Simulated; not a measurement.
**Quasi-harmonic thermodynamics of ZnCu (Pm-3m)**

Aim: the lattice, expansion, heat capacity and bulk modulus of ZnCu as it warms.

Calculated with an electronic-structure code; DFT PBE+D3(BJ), scalar-relativistic, plane waves, PAW.

### Step 1. The starting structure

Symmetry: Pm-3m, No. 221, cubic system. Conventional cell: a = 2.945 Å, b = 2.945 Å, c = 2.945 Å, α = 90.00°, β = 90.00°, γ = 90.00°. Zn has 8 Cu at 2.55 Å nearest. Cu has 8 Zn at 2.55 Å nearest. Farther neighbours are not listed.

### Step 2. A first coarse run

A cheap single point shows whether the cell is a metal or an insulator and how far it is from rest; that sets the k-mesh and the occupations of what follows.

input.yaml

```yaml
crystal:
  lattice:
    - [2.945, 0.0, 0.0]
    - [0.0, 2.945, 0.0]
    - [0.0, 0.0, 2.945]
  atoms:
    - { symbol: Zn, position: [0.5, 0.5, 0.5] }
    - { symbol: Cu, position: [0.0, 0.0, 0.0] }
kpoints:
  mp_grid: { grid: [6, 6, 6] }
hamiltonian:
  xc: pbe
  dispersion: d3bj
scf:
  occupations: { method: gaussian, width: 0.1 }
  lower_state_search: "off"
output:
  forces: true
  stress: true
  eigenvalues: true
```

Launch:

```
dft run input.yaml --threads 8 --pin off --max-ram 16384MiB --backend cpu --events-out ev --progress --plain --runs-dir out
```

Numbers of over 12 decimals in the logs are rounded to 6 here.

The program printed:

```text
Engine: dft, aarch64-unknown-linux-gnu
Pseudopotentials: kind: paw
Pseudopotential: Zn, paw, valence charge 12, recommended cutoff 420 eV (normal), Zn.paw
Pseudopotential: Cu, paw, valence charge 19, recommended cutoff 420 eV (normal), Cu.paw
Functional definition: PBE
  parameter kappa = 0.804
  parameter beta = 0.066725
  exchange = pbe_x(kappa = kappa, mu = beta*pi^2/3)
  correlation = pbe_c(beta = beta)
Crystal: 2 atoms, lattice volume = 25.542 Å³
Basis set: ecut = 420 eV, 485 PW (Γ), exchange–correlation on 40×40×40 points (8 copies of the dense FFT grid, shifted against one another)
Bands: 20, of which v1, the nominal top of the filled ones, is band 16 counted from 1 (15 counted from 0)
Symmetry: 48 space group operations
Space group: Pm-3m (ITA 221), of the structure as read, at distance tolerance 2.9e-5 Å
k-points: 20 of 216
Non-local potential: Zn, projectors of the file, l = 0: 2, l = 1: 2, l = 2: 3, l = 3: 1
Non-local potential: Cu, projectors of the file, l = 0: 3, l = 1: 2, l = 2: 3, l = 3: 1
PAW form: soft (Blöchl's): semilocal exchange-correlation on the pseudo side does not see the compensation charge
PAW one-centre angular grid: Zn, 590 points (default); XC on 64 Gauss nodes
PAW one-centre angular grid: Cu, 590 points (default); XC on 64 Gauss nodes
Initial density: superposition of atomic densities (neutral atoms: chi_scale 0, normalization atom), corrected by the library's trained network
Initial wavefunctions: pseudopotential atomic-orbital guess
Functional: x = pbe(κ = 0.804, μ = 0.219515), c = pbe(β = 0.066725)
SCF iter   1: F=—  HF=-9945.315073 eV  |F-HF|=—  |Δ(HF+E_count)|=         —  Δρ=9.02e-4  dr2=6.33e-5  ethr=1.77e-3  ⟨swp⟩=5.5  Hψ=1727  notcnv=0
preconditioner: auto → none  [metal: Δε(μ)=0.068 eV  Ē_g=12.767 eV  σ=0.100 eV  W_gap=0.36  n_scr=6 (ndim 8)  ℏωp=35.2 eV  f_vac=0.000  D(μ)=1.43/eV (n_scr^D=18)  sad-step TF]
SCF iter   2: F=—  HF=-9945.315561 eV  |F-HF|=—  |Δ(HF+E_count)|=   4.89e-4  Δρ=6.36e-4  dr2=4.34e-5  ethr=2.04e-7  ⟨swp⟩=3.0  Hψ=1046  notcnv=0
SCF iter   3: F=—  HF=-9945.315594 eV  |F-HF|=—  |Δ(HF+E_count)|=   3.26e-5  Δρ=1.97e-4  dr2=8.15e-6  ethr=1.40e-7  ⟨swp⟩=2.0  Hψ=590  notcnv=0
SCF iter   4: F=—  HF=-9945.315592 eV  |F-HF|=—  |Δ(HF+E_count)|=   1.82e-6  Δρ=4.77e-5  dr2=8.65e-7  ethr=2.63e-8  ⟨swp⟩=2.0  Hψ=521  notcnv=0
SCF iter   5: F=—  HF=-9945.315592 eV  |F-HF|=—  |Δ(HF+E_count)|=   2.51e-7  Δρ=2.69e-5  dr2=1.40e-7  ethr=2.79e-9  ⟨swp⟩=2.1  Hψ=595  notcnv=0
SCF iter   6: F=-9945.315592 eV  HF=-9945.315592 eV  |F-HF|=2.26e-9  |Δ(HF+E_count)|=   3.31e-8  Δρ=3.74e-6  dr2=1.19e-9  ethr=3.23e-10  ⟨swp⟩=5.4  Hψ=1565  notcnv=0
SCF 1 converged in 6 iterations: F = -9945.315592 eV  dr2 = 1.19e-9
  greatest PAW one-centre occupation: 1.000 electrons in one spin orbital (limit 2), on the Cu atom at site 1 (counted from 0), in its partial waves of l = 0
SCF converged after 6 iterations
Free energy (F): -9945.315592 eV
Harris-Foulkes:  -9945.315592 eV  (|F-HF|=2.26e-9)
Internal energy: -9945.308429 eV  (E = F + TS)
E sigma→0 (E₀):  -9945.312011 eV
Entropy (-TS):   -0.007163 eV (-3.581 meV/atom)
Fermi energy:    14.484796 eV
--- Per-component energies (eV) ---
  E_band       = -317.985477
  E_kinetic    = 431.690512
  E_local      = -5790.816636  (includes V_loc(G=0)·N_el)
  E_nonlocal   = 1000.908709
  E_hartree    = 2526.812101
  E_xc         = -227.801899
  E_vxc        = -168.938193  (∫ρ·V_xc dr)
  E_paw        = -3488.139153  (= ΣΔE_a)
  E_vpaw       = -844.453246  (= ΣTr[D̂ρ^β])
  E_aug_tail   = -0.000024  (compensation charges beyond the density's cutoff)
  E_ewald      = -4396.947710
  E_disp       = -1.014329  (pairwise vdW)
  E_smearing   = -0.007163  (= −TS)
  E_closure    = 0.000000  (closes the sum)
  Σ components = -9945.315592   (vs F -9945.315592, Δ=0.00e0)
--- Forces (eV/Å), atoms counted from 1 ---
  atom   1  Zn     0.00000000    -0.00000000     0.00000000
  atom   2  Cu    -0.00000000     0.00000000     0.00000000
  max |Σ_I F_I| component: 1.48e-29 eV/Å
--- Stress (GPa, compression-positive) ---
       -3.760181       0.000000      -0.000000
       -0.000000      -3.760181       0.000000
        0.000000       0.000000      -3.760181
  P = ⅓ Tr σ = -3.7602 GPa (-37.602 kbar)
--- Band table (eV; the first three rows and the last of 20) ---
  k-point 0: bands = [... 12 lower, 11.7901, 11.7901, 11.7901, 20.6973, 20.6973, 20.6973, 25.7433, 25.7433]
  k-point 1: bands = [... 12 lower, 11.6352, 11.6352, 11.7709, 17.4981, 21.4475, 21.4475, 26.0073, 26.5455]
  k-point 2: bands = [... 12 lower, 11.3583, 11.3583, 11.7319, 13.7616, 23.4842, 23.4842, 26.8324, 27.3668]
  k-point 19: bands = [... 12 lower, 12.0446, 12.0446, 18.3650, 18.8238, 18.8238, 18.8238, 19.0356, 19.0356]
```

Run time: 0.84 s. Hardware: 8 threads of Arm Neoverse V1, shared host; peak memory 0.31 GiB; 1.7 s of CPU time.

This step gave:

```yaml
pressure: -3.760 GPa
volume_per_atom: 12.77 Å³/atom
gap_on_the_k_mesh: 0 eV
```

The start is under -3.8 GPa at this level and looks like a metal on this mesh.

### Step 3. Relaxation

Phonons are second derivatives about a minimum, so cell and atoms are relaxed first, inside the symmetry of the start.

input.yaml, the sections that differ from step 2:

```yaml
kpoints:
  mp_grid: { grid: [14, 14, 14] }
output:
  forces: true
  stress: true
  eigenvalues: true
  write_density: true
  write_potential: true
  elf: true
  volumetric_format: npy
relax:
  adjacent_minimum: "off"
  f_tol: 0.005
  max_steps: 80
  cell: { stress_tol: 0.05 }
# crystal, hamiltonian, scf: as in step 2
```

The program printed:

```text
[...]
Crystal: 2 atoms, lattice volume = 25.542 Å³
Basis set: ecut = 420 eV, 485 PW (Γ), exchange–correlation on 40×40×40 points (8 copies of the dense FFT grid, shifted against one another)
Bands: 20, of which v1, the nominal top of the filled ones, is band 16 counted from 1 (15 counted from 0)
Symmetry: 48 space group operations
[...]
k-points: 120 of 2744
[...]
SCF iter   1: F=—  HF=-9945.399754 eV  |F-HF|=—  |Δ(HF+E_count)|=         —  Δρ=2.13e-3  dr2=6.85e-4  ethr=1.77e-3  ⟨swp⟩=5.2  Hψ=10192  notcnv=0
[...]
SCF iter   6: F=-9945.400330 eV  HF=-9945.400330 eV  |F-HF|=2.42e-8  |Δ(HF+E_count)|=   9.41e-8  Δρ=9.59e-6  dr2=3.42e-8  ethr=3.23e-10  ⟨swp⟩=9.5  Hψ=16811  notcnv=0
SCF 1 converged in 6 iterations: F = -9945.400330 eV  dr2 = 3.42e-8
[...]
relax step   1: F+E_penalty+E_count = -9945.40032994 eV  Δ(F+E_penalty+E_count) = +0.000e0 eV  max|allowed force component| = 2.475e-29 eV/Å  Δτ_max = 0.0000 Å  P = -4.397 GPa  Ω = 25.542 Å³  (6 SCF iters, dr2 threshold 1.00e-7 eV, accepted)
Crystal: 2 atoms, lattice volume = 25.003 Å³
Basis set: ecut = 420 eV, 461 PW (Γ), exchange–correlation on 40×40×40 points (8 copies of the dense FFT grid, shifted against one another)
[...]
iter 1 solved again at ethr=2.80e-5 eV; its pass at ethr=3.10e-3 eV (dr2=8.68e-3 eV) is discarded
[...]
SCF iter   6: F=-9945.411457 eV  HF=-9945.411457 eV  |F-HF|=4.33e-10  |Δ(HF+E_count)|=   2.87e-8  Δρ=1.80e-6  dr2=6.71e-10  ethr=5.76e-10  ⟨swp⟩=8.9  Hψ=16723  notcnv=0
SCF 2 converged in 6 iterations: F = -9945.411457 eV  dr2 = 6.71e-10
relax step   2: F+E_penalty+E_count = -9945.41145690 eV  Δ(F+E_penalty+E_count) = -1.113e-2 eV  max|allowed force component| = 8.283e-30 eV/Å  Δτ_max = 0.0000 Å  P = -1.867 GPa  Ω = 25.003 Å³  energy of the carried Pulay correction = +4.895e-4 eV  (6 SCF iters, dr2 threshold 2.00e-7 eV, accepted)
Crystal: 2 atoms, lattice volume = 24.619 Å³
[...]
SCF iter   6: F=-9945.413905 eV  HF=-9945.413905 eV  |F-HF|=5.98e-10  |Δ(HF+E_count)|=   9.21e-9  Δρ=1.53e-6  dr2=5.27e-10  ethr=3.77e-10  ⟨swp⟩=6.1  Hψ=15099  notcnv=0
SCF 3 converged in 6 iterations: F = -9945.413905 eV  dr2 = 5.27e-10
relax step   3: F+E_penalty+E_count = -9945.41390549 eV  Δ(F+E_penalty+E_count) = -2.449e-3 eV  max|allowed force component| = 2.334e-30 eV/Å  Δτ_max = 0.0000 Å  P = +0.148 GPa  Ω = 24.619 Å³  energy of the carried Pulay correction = +8.438e-4 eV  (6 SCF iters, dr2 threshold 2.00e-7 eV, accepted)
[...]
relax step   4: F+E_penalty+E_count = -9945.41389208 eV  Δ(F+E_penalty+E_count) = +1.340e-5 eV  max|allowed force component| = 3.254e-30 eV/Å  Δτ_max = 0.0000 Å  P = -0.004 GPa  Ω = 24.647 Å³  energy of the carried Pulay correction = +8.180e-4 eV  (6 SCF iters, accepted)
[...]
SCF iter   6: F=-9945.413015 eV  HF=-9945.413015 eV  |F-HF|=3.64e-12  |Δ(HF+E_count)|=  3.42e-10  Δρ=1.55e-7  dr2=2.08e-12  ethr=1.00e-12  ⟨swp⟩=4.2  Hψ=11539  notcnv=0
SCF 5 converged in 6 iterations: F = -9945.413015 eV  dr2 = 2.08e-12
relax step   5: F+E_penalty+E_count = -9945.41301496 eV  Δ(F+E_penalty+E_count) = +8.771e-4 eV  max|allowed force component| = 2.104e-30 eV/Å  Δτ_max = 0.0000 Å  P = +0.017 GPa  Ω = 24.647 Å³  stress off target by 1.74e-2 GPa  SCF on the basis re-selected at this cell (its energy is not comparable with the rows above)  (6 SCF iters)
basis re-selected at this cell: Δ(F+E_penalty+E_count) = +8.771e-4 eV, ΔP = +0.022 GPa vs the last step (what re-selecting the basis moved, of the pressure what is left beyond the Pulay correction that the steps carried, after the strain that the cell walked since its last selection, with what the two solves' SCF thresholds leave and, on support functions, any second-order correction that the steps lacked; it is no m [...]
SCF converged after 6 iterations
Free energy (F): -9945.413015 eV
[...]
Internal energy: -9945.411580 eV  (E = F + TS)
E sigma→0 (E₀):  -9945.412298 eV
Entropy (-TS):   -0.001435 eV (-0.717 meV/atom)
Fermi energy:    15.208086 eV
[...]
--- Stress (GPa, compression-positive) ---
        0.017439       0.000000       0.000000
        0.000000       0.017439      -0.000000
        0.000000      -0.000000       0.017439
  P = ⅓ Tr σ = 0.0174 GPa (0.174 kbar)
--- Band table (eV; the first three rows and the last of 120) ---
  k-point 0: bands = [... 12 lower, 12.4233, 12.4233, 12.4233, 21.4963, 21.4963, 21.4963, 26.6430, 26.6430]
  k-point 1: bands = [... 12 lower, 12.3891, 12.3891, 12.4190, 20.6095, 21.6431, 21.6431, 26.6910, 27.1610]
  k-point 2: bands = [... 12 lower, 12.2964, 12.2964, 12.4069, 18.8706, 22.0729, 22.0729, 26.8362, 27.5349]
  k-point 119: bands = [... 12 lower, 12.6894, 12.6894, 19.2943, 19.5818, 19.5818, 19.5818, 19.8275, 19.8275]
--- Relaxed structure (4 steps of the walk, 4 accepted, 1 SCFs on fresh bases) ---
  F+E_penalty+E_count = -9945.41301496 eV   max|allowed force component| = 2.104e-30 eV/Å   (the final SCF, on the basis selected at the relaxed cell)
  cell:  # Å, volume = 24.6470 Å³
    - [2.910190, 0, 0]
    - [0, 2.910190, 0.0]
    - [0, 0.0, 2.910190]
  atoms:
    - { symbol: Zn, position: [0.5, 0.5, 0.5] }
    - { symbol: Cu, position: [0, 0, 0] }
```

It took 3.1 s on 8 threads; peak memory 0.42 GiB; 19 s of CPU time.

The steps of the relaxation:

```tsv
step	energy less that of the first step (eV)	largest force component (eV/Å)	pressure (GPa)	volume (Å³)
1	0.0000	0.0000	-4.40	25.54
2	-0.0111	0.0000	-1.87	25.00
3	-0.0136	0.0000	0.15	24.62
4	-0.0136	0.0000	0.00	24.65
5*	-0.0127	0.0000	0.02	24.65
```

Relaxation steps marked * repeat the geometry before them on a plane-wave basis chosen anew for their cell, so energy and pressure can jump there.

The run keeps the 48 symmetry operations that it works with, so distortions that break them were not tested.

```tsv
conventional cell, symmetrised	before	after	change
a (Å)	2.945	2.910	-1.2 %
b (Å)	2.945	2.910	-1.2 %
c (Å)	2.945	2.910	-1.2 %
volume (Å³/atom)	12.77	12.32	-3.5 %
```

The relaxed structure:

```xyz
2
Lattice="2.9102 0.0000 0.0000 0.0000 2.9102 0.0000 0.0000 0.0000 2.9102" Properties=species:S:1:pos:R:3 pbc="T T T"
Zn    1.4551    1.4551    1.4551
Cu    0.0000    0.0000    0.0000
```

Numbers from this step:

```
pressure        : 0.01744 GPa
volume per atom : 12.32 Å³/atom
```

Electrostatic potential energy in the ac plane at fractional y = 0.000, with atoms of Cu within 0.2 Å of it. With pseudopotentials it is smooth inside the atoms' cores, unlike the true potential.

Values in eV, 15 rows by 15 columns:
```
-41 -41 -38 -25  -4  10  15  16  16  15  10  -4 -25 -38 -41
-39 -38 -31 -16   2  12  15  16  16  15  12   2 -16 -31 -38
-28 -25 -16  -2   9  14  16  16  16  16  14   9  -2 -16 -25
 -7  -4   2   9  13  15  16  16  16  16  15  13   9   2  -4
  9  10  12  14  15  16  16  16  16  16  16  15  14  12  10
 15  15  15  16  16  16  16  16  16  16  16  16  16  15  15
 16  16  16  16  16  16  16  16  16  16  16  16  16  16  16
 16  16  16  16  16  16  16  16  16  16  16  16  16  16  16
 15  15  15  16  16  16  16  16  16  16  16  16  16  15  15
  9  10  12  14  15  16  16  16  16  16  16  15  14  12  10
 -7  -4   2   9  13  15  16  16  16  16  15  13   9   2  -4
-28 -25 -16  -2   9  14  16  16  16  16  14   9  -2 -16 -25
-39 -38 -31 -16   2  12  15  16  16  15  12   2 -16 -31 -38
-41 -41 -38 -25  -4  10  15  16  16  15  10  -4 -25 -38 -41
-40 -41 -39 -28  -7   9  15  16  16  15   9  -7 -28 -39 -41
```
Columns run along a (2.9 Å; values clipped at the 3rd and 97th percentile), rows up along c (2.9 Å). Atoms in or near the plane, at fractional coordinates: Cu at (0.00, 0.00).

Valence density in the ac plane at fractional y = 0.000, with atoms of Cu within 0.2 Å of it. It is the smooth field of the valence electrons, not physical close to the nuclei.

Ten steps, logarithmic in the rise over the least value, from '_' (0 e/Å³) to '@' (70 e/Å³):
```
@@%%**--..____________..--**%%
##**==::..____________..::==**
==--::..________________..::--
......____________________....
______________________________
______________________________
______________________________
______________________________
______________________________
______________________________
......____________________....
==--::..________________..::--
##**==::..____________..::==**
@@%%**--..____________..--**%%
@@@@##==..____________..==##@@
```
Columns run along a (2.9 Å), rows up along c (2.9 Å). Atoms in or near the plane, at fractional coordinates: Cu at (0.00, 0.00).

ELF in the ac plane at fractional y = 0.000, with atoms of Cu within 0.2 Å of it. It is the smooth field of the valence electrons, not physical close to the nuclei.

Ten even steps from '0' (0.16) to '9' (0.93):
```
973100011000137
531000011000013
110000111100001
000001122110000
000011122111000
000111111111100
111122111122111
111122111122111
000111111111100
000011122111000
000001122110000
110000111100001
531000011000013
973100011000137
995100011000159
```
Columns run along a (2.9 Å), rows up along c (2.9 Å). Atoms in or near the plane, at fractional coordinates: Cu at (0.00, 0.00).

The relaxation ends with a pressure of 0.02 GPa.

### Step 4. Relaxing to small residual forces and stress

The thresholds are tightened for a last relaxation ahead of the phonons, and where mesh or smearing change with them the cell follows.

input.yaml

```yaml
crystal:
  lattice:
    - [2.9101904096, 0.0, 0.0]
    - [0.0, 2.9101904096, 0.0]
    - [0.0, 0.0, 2.9101904096]
  atoms:
    - { symbol: Zn, position: [0.5, 0.5, 0.5] }
    - { symbol: Cu, position: [0.0, 0.0, 0.0] }
kpoints:
  mp_grid: { grid: [16, 16, 16] }
hamiltonian:
  xc: pbe
  dispersion: d3bj
scf:
  occupations: { method: methfessel_paxton, width: 0.2 }
  lower_state_search: "off"
output:
  forces: true
  stress: true
  eigenvalues: true
relax:
  adjacent_minimum: "off"
  f_tol: 0.001
  max_steps: 60
  cell: { stress_tol: 0.01 }
```

The program printed:

```text
[...]
Crystal: 2 atoms, lattice volume = 24.647 Å³
Basis set: ecut = 420 eV, 461 PW (Γ), exchange–correlation on 40×40×40 points (8 copies of the dense FFT grid, shifted against one another)
Bands: 20, of which v1, the nominal top of the filled ones, is band 16 counted from 1 (15 counted from 0)
Symmetry: 48 space group operations
[...]
k-points: 165 of 4096
[...]
k-point 164: bands = [... 12 lower, 12.6809, 12.6809, 19.2861, 19.5747, 19.5747, 19.5747, 19.8197, 19.8197]
--- Relaxed structure (3 steps of the walk, 3 accepted, 1 SCFs on fresh bases) ---
[...]
cell:  # Å, volume = 24.6549 Å³
    - [2.910500, 0, 0]
    - [0, 2.910500, 0.0]
    - [0, 0.0, 2.910500]
  atoms:
    - { symbol: Zn, position: [0.5, 0.5, 0.5] }
    - { symbol: Cu, position: [0, 0, 0] }
[key lines of the parts left out:]
SCF converged after 6 iterations
Free energy (F): -9945.407399 eV
Fermi energy:    15.189496 eV
P = ⅓ Tr σ = 0.0008 GPa (0.008 kbar)
```

Run time: 2.9 s. Hardware: 8 threads; peak memory 0.44 GiB.

Little changed from the start: no atom moved by 0.005 Å and no cell edge by 0.1 %.

Numbers from this step:

| Property | Result |
| --- | --- |
| pressure | 8.45e-4 GPa |
| volume per atom | 12.33 Å³/atom |

The residual pressure is 8.5e-4 GPa, small enough for phonons.

### Step 5. A faulty attempt

This input was changed on purpose, to see how the program answers.

input.yaml

```yaml
crystal:
  lattice:
    - [2.9105004, 0.0, 0.0]
    - [0.0, 2.9105004, 0.0]
    - [0.0, 0.0, 2.9105004]
  atoms:
    - { symbol: Zn, position: [0.5, 0.5, 0.5] }
    - { symbol: Cu, position: [0.0, 0.0, 0.0] }
kpoints:
  mp_grid: { grid: [17, 17, 17] }
hamiltonian:
  xc: pbe
  dispersion: d3bj
scf:
  occupations: { method: methfessel_paxton, width: 0.2 }
  lower_state_search: "off"
  max_iter: 100
output:
  eigenvalues: true
phonons:
  supercell: [2, 2, 2]
  thermal_expansion: {}
```

The program printed:

```text
Error: 3 input errors — fix all and re-run
  1. invalid value for `phonons.supercell`: axis 0: the count 2 must divide kpoints.mp_grid.grid dimension 17 — the displaced supercells solve the k-mesh folded onto them, whose points must be the deck's own; the next dimension that the batch's repeats divide is 18
  2. invalid value for `phonons.supercell`: axis 1: the count 2 must divide kpoints.mp_grid.grid dimension 17 — the displaced supercells solve the k-mesh folded onto them, whose points must be the deck's own; the next dimension that the batch's repeats divide is 18
  3. invalid value for `phonons.supercell`: axis 2: the count 2 must divide kpoints.mp_grid.grid dimension 17 — the displaced supercells solve the k-mesh folded onto them, whose points must be the deck's own; the next dimension that the batch's repeats divide is 18
```

Wall time 0.02 s (8 threads); peak memory 0.031 GiB.

The input was rejected at the start.

The program's message: “Error: 3 input errors — fix all and re-run
  1. invalid value for `phonons.supercell`: axis 0: the count 2 must divide kpoints.mp_grid.grid dimension 17 — the displaced supercells solve the k-mesh fol …”

The fault put into the input: a k mesh that the supercell doesn't divide.

(Part 1 of 2 ends here.)

[Logs are printed without paths, hosts, clocks, repeated set-up lines and the standing remarks that a program may print on its own settings, such as how far it seeks lower states.]

[Hosts, paths, dates, database ids (printed as entryN), source tags and the programs' standing remarks are cut or masked in the printed files.]

[A step with changed settings may run another functional than the one named; its input shows which.]
